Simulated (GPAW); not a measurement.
# VGe2N4 monolayer: work function by functional and basis, part 2 of 2

Wanted: work functions and dipole of VGe2N4 monolayer, with the cost of each level.

GPAW 26.7.0; GPAW, PAW setups; layer in a repeated cell with vacuum, relaxation of atoms and in-plane cell (the session's first sound run).

So far, upper work function (eV): step 3 (plane waves, PBE) 5.93; step 5 (self-consistent run: xc = "vdW-DF2", GPAW, PAW setups, GPAW) 6.46; step 6 (OptPBE vdW: xc = "optPBE-vdW", GPAW, PAW setups, GPAW) 6.21; step 7 (self-consistent run: xc = "revPBE") 5.78; step 8 (self-consistent run: xc = "LDA") 6.42.

## (9) Real-space grid: mode = "fd"

A real-space grid is a second complete basis, so it checks the plane-wave result.

Input file run.py:

```python
import json
import numpy as np
from ase import Atoms
from gpaw import GPAW

slab = Atoms(
    ['N', 'Ge', 'N', 'V', 'N', 'Ge', 'N'],
    positions=[
        [0.00000, 0.00000, 9.00000],
        [0.00000, 1.71646, 9.68067],
        [0.00000, 1.71646, 11.57415],
        [0.00000, 0.00000, 12.71850],
        [0.00000, 1.71646, 13.86285],
        [0.00000, 1.71646, 15.75633],
        [0.00000, 0.00000, 16.43701]],
    cell=[[2.97299, -0.0, 0.0], [-1.48649, 2.57469, 0.0], [0.0, 0.0, 25.437]],
    pbc=[True, True, False],
    magmoms=[0.0, 0.0, 0.0, 1.0, 0.0, 0.0, 0.0])

slab.calc = GPAW(mode='fd', h=0.18, xc='PBE', kpts={'size': (12, 12, 1), 'gamma': True},
                 occupations={'name': 'fermi-dirac', 'width': 0.05}, nbands='200%',
                 convergence={'density': 1e-05}, maxiter=200,
                 poissonsolver={'dipolelayer': 'xy'},
                 symmetry={'tolerance': 1e-3}, txt='slab.txt')
result = {}
energy = slab.get_potential_energy()
fermi = slab.calc.get_fermi_level()
v = slab.calc.get_electrostatic_potential().mean((0, 1)) - fermi
n = slab.calc.get_pseudo_density().mean((0, 1))
L = slab.cell[2, 2]
z = np.arange(len(v)) * L / len(v)
low, high = slab.positions[:, 2].min(), slab.positions[:, 2].max()
below, above = np.interp([low - 6.8, high + 6.8], z, v)
slopes = [np.interp(x, z, np.gradient(v, z)) for x in (low - 6.8, high + 6.8)]
eps = np.array([[slab.calc.get_eigenvalues(k, s) for k in range(len(slab.calc.get_ibz_k_points()))]
                for s in range(slab.calc.get_number_of_spins())]) - fermi
top, bottom = eps[eps < 0].max(), eps[eps > 0].min()
dipole = slab.get_dipole_moment()[2]
print(f'energy {energy:.4f} eV, Fermi level {fermi:.4f} eV, dipole {dipole:.5f} e A')
print(f'potential 6.8 A off the faces, from the Fermi level: lower {below:.4f} eV, upper {above:.4f} eV')
print(f'slope of the potential there: lower {slopes[0]:.5f}, upper {slopes[1]:.5f} eV/A')
print(f'nearest levels on the mesh: {top:.4f} and {bottom:.4f} eV')
print('magnetic moment', round(slab.get_magnetic_moment(), 3))
result.update(energy=energy, fermi=fermi, dipole=dipole, below=below, above=above, slopes=slopes, edges=[top, bottom],
              z=z.tolist(), v=v.tolist(), n=n.tolist(), positions=slab.positions.tolist(),
              forces=slab.get_forces(apply_constraint=False).tolist(), moments=slab.get_magnetic_moments().tolist())
json.dump(result, open('result.json', 'w'))
```

Started as:

```
> OMP_NUM_THREADS=1 OPENBLAS_NUM_THREADS=1 python run.py
```

Elapsed: 9.7 min, on 1 thread of Intel Xeon Platinum 8559C (Emerald Rapids), shared host; peak memory 1.3 GiB.

Numbers from this step:

| Property | Result |
| --- | --- |
| dipole along the normal | 4.57e-5 e·Å |
| levels nearest the Fermi level on the mesh | -0.04637, 0.1491 eV from the Fermi level |
| upper work function | 5.967 eV |
| lower work function | 5.968 eV |
| site moments | 0.001715, 0.005323, -0.02901, 0.9081, -0.02901, 0.005323, 0.001715 μB |
| sum of the site moments | 0.8642 μB |

The electrostatic potential energy of an electron (without an applied field's), less the Fermi level, planar mean oscillates, so the rows of the table below give means over windows of 1.09 Å about each position, cut where the curve ends. Its maxima inside the range that stand out by 2 % of the span (Å: eV): 10.9: 0.715, 12.0: -6.88, 13.4: -6.88, 14.5: 0.715. Its minima: 9.6: -23.2, 11.6: -11.8, 12.7: -17.7, 13.8: -11.8, 15.8: -23.2.

The electrostatic potential energy of an electron (without an applied field's), less the Fermi level, planar mean by z; means over each step:

z (Å), electrostatic potential energy of an electron (without an applied field's), less the Fermi level, planar mean (eV) and a bar from the least value:
```
     0.55        6.0 ##############################
     1.64        6.0 ##############################
     2.73        6.0 ##############################
     3.82        6.0 ##############################
     4.91        6.0 ##############################
     6.00        6.0 ##############################
     7.09        5.9 ##############################
     8.18        2.4 ##########################
     9.27      -18.9 #
    10.36       -7.1 ###############
    11.45       -6.3 ################
    12.54      -13.3 #######
    13.63       -8.9 ############
    14.72       -2.1 ####################
    15.81      -19.4 
    16.90       -4.2 ##################
    17.99        5.7 ##############################
    19.08        6.0 ##############################
    20.17        6.0 ##############################
    21.26        6.0 ##############################
    22.35        6.0 ##############################
    23.44        6.0 ##############################
    24.53        6.0 ##############################
```

The upper face's work function is 5.967 eV, against 5.929 eV in the first plane-wave PBE run at this geometry.

## (10) Atomic orbitals: mode = "lcao"

Atom-centred orbitals end a few angstrom from the surface, which tests how much the density's tail matters.

Changes to run.py since step 9:

```diff
@@ -19,4 +19,4 @@
 
-slab.calc = GPAW(mode='fd', h=0.18, xc='PBE', kpts={'size': (12, 12, 1), 'gamma': True},
-                 occupations={'name': 'fermi-dirac', 'width': 0.05}, nbands='200%',
+slab.calc = GPAW(mode='lcao', basis='dzp', h=0.18, xc='PBE', kpts={'size': (12, 12, 1), 'gamma': True},
+                 occupations={'name': 'fermi-dirac', 'width': 0.05}, nbands='120%',
                  convergence={'density': 1e-05}, maxiter=200,
```

It took 10 min on 1 thread; peak memory 0.36 GiB.

Numbers from this step:

| Quantity | Value |
| --- | --- |
| levels nearest the Fermi level on the mesh | -0.006621, 0.1216 eV from the Fermi level |
| upper work function | 5.905 eV |
| lower work function | 5.906 eV |
| site moments | 0.001481, 0.005114, -0.03048, 0.8969, -0.03048, 0.005114, 0.001481 μB |
| sum of the site moments | 0.8491 μB |

The electrostatic potential energy of an electron (without an applied field's), less the Fermi level, planar mean oscillates, so the rows of the table below give means over windows of 1.09 Å about each position, cut where the curve ends. Its maxima inside the range that stand out by 2 % of the span (Å: eV): 10.9: 0.596, 12.0: -6.90, 13.4: -6.90, 14.5: 0.596. Its minima: 9.6: -23.5, 11.6: -11.8, 12.7: -17.7, 13.8: -11.8, 15.8: -23.5.

Table of electrostatic potential energy of an electron (without an applied field's), less the Fermi level, planar mean by z; means over each step:

```csv
z (Å),"electrostatic potential energy of an electron (without an applied field's), less the Fermi level, planar mean (eV)"
0.55,5.91
1.64,5.91
2.73,5.91
3.82,5.91
4.91,5.91
6.00,5.91
7.09,5.85
8.18,2.34
9.27,-19.3
10.36,-7.22
11.45,-6.29
12.54,-13.3
13.63,-8.93
14.72,-2.21
15.81,-19.6
16.90,-4.40
17.99,5.65
19.08,5.90
20.17,5.91
21.26,5.91
22.35,5.91
23.44,5.91
24.53,5.91
```

The upper face's work function is 5.905 eV, against 5.929 eV in the first plane-wave PBE run at this geometry.

## (11) Cost and result by level

Times are for 1 thread of Intel Xeon Platinum 8559C (Emerald Rapids), shared host. The runs compared:

```csv
no.,run,upper work function (eV),time,memory (GiB)
1,pw,5.929,1.8 min,0.38
2,RPBE,5.761,1.8 min,0.38
3,vdW DF2,6.459,2.3 min,0.56
4,optPBE vdW,6.207,2.2 min,0.56
5,revPBE,5.776,1.8 min,0.37
6,LDA,6.418,1.8 min,0.35
7,fd,5.967,9.7 min,1.3
8,lcao,5.905,10 min,0.36
```

## (12) Side by side

Results and costs are gathered.

This step: comparison of work functions, dipole and cost (GPAW 26.7.0).

Ladder, by row:

```csv
step,code,"work function, upper (eV)","work function, lower (eV)",dipole (e Å),wall time (s),peak memory (GiB),threads
pw,GPAW,5.929,5.93,0.001633,108.4,0.38,1
RPBE,GPAW,5.761,5.762,0.001627,106,0.38,1
vdW-DF2,GPAW,6.459,6.46,0.001628,136.1,0.56,1
optPBE-vdW,GPAW,6.207,6.209,0.001628,134.9,0.56,1
revPBE,GPAW,5.776,5.777,0.001628,108.3,0.37,1
LDA,GPAW,6.418,6.419,0.001652,107.4,0.35,1
fd,GPAW,5.967,5.968,4.57e-5,579.9,1.27,1
lcao,GPAW,5.905,5.906,4.57e-5,627.8,0.36,1
```

## (13) A changed run

One more run, with changed settings.

This step: GPAW, PAW setups; slab in vacuum (GPAW 26.7.0).

Changes to run.py since step 10:

```diff
@@ -3,3 +3,3 @@
 from ase import Atoms
-from gpaw import GPAW
+from gpaw import GPAW, PW
 
@@ -19,5 +19,5 @@
 
-slab.calc = GPAW(mode='lcao', basis='dzp', h=0.18, xc='PBE', kpts={'size': (12, 12, 1), 'gamma': True},
-                 occupations={'name': 'fermi-dirac', 'width': 0.05}, nbands='120%',
-                 convergence={'density': 1e-05}, maxiter=200,
+slab.calc = GPAW(mode=PW(500), xc='PBE', kpts={'size': (12, 12, 1), 'gamma': True},
+                 occupations={'name': 'fermi-dirac', 'width': 0.05}, nbands='100%',
+                 convergence={'density': 1e-05}, maxiter=100,
                  poissonsolver={'dipolelayer': 'xy'},
```

It took 84 s on 1 thread; peak memory 0.31 GiB.

The run finished. A setting was moved off its sound value on purpose, so it serves as a test and not as the result.

The fault put into the input: too few bands (nbands = "100 % of the filled bands").

The two runs compared:

```csv
quantity,this run,sound run,difference
upper work function (eV),5.9291,5.9291,-1.4e-5
lower work function (eV),5.9303,5.9303,-1.4e-5
sum of the site moments (μB),0.86273,0.86288,-1.5e-4
```

## (14) Results

| Quantity | Value |
| --- | --- |
| work function, both faces | 5.93 eV |
| dipole along the normal | 0.0016 e Å, near the numerical noise |

With plane waves and PBE the work function is 5.93 eV on the upper face and 5.93 eV on the lower. Over the sound runs of the table the upper face's work function spans 5.761 (RPBE) to 6.459 eV (vdW-DF2). The small printed dipole stands for a step of -39 meV from the lower to the upper face, and the probes find -1.2 meV; values this small are near the numerical noise of both. One magnetic start was tried; another order may lie lower. The layer's cell and atoms come from the relaxation; spin-orbit coupling and temperature are left out.

[Logs are printed without paths, hosts, clocks, repeated set-up lines and the standing remarks that a program may print on its own settings, such as how far it seeks lower states.]

[Hosts, paths, dates, database ids (printed as entryN), source tags and the programs' standing remarks are cut or masked in the printed files.]
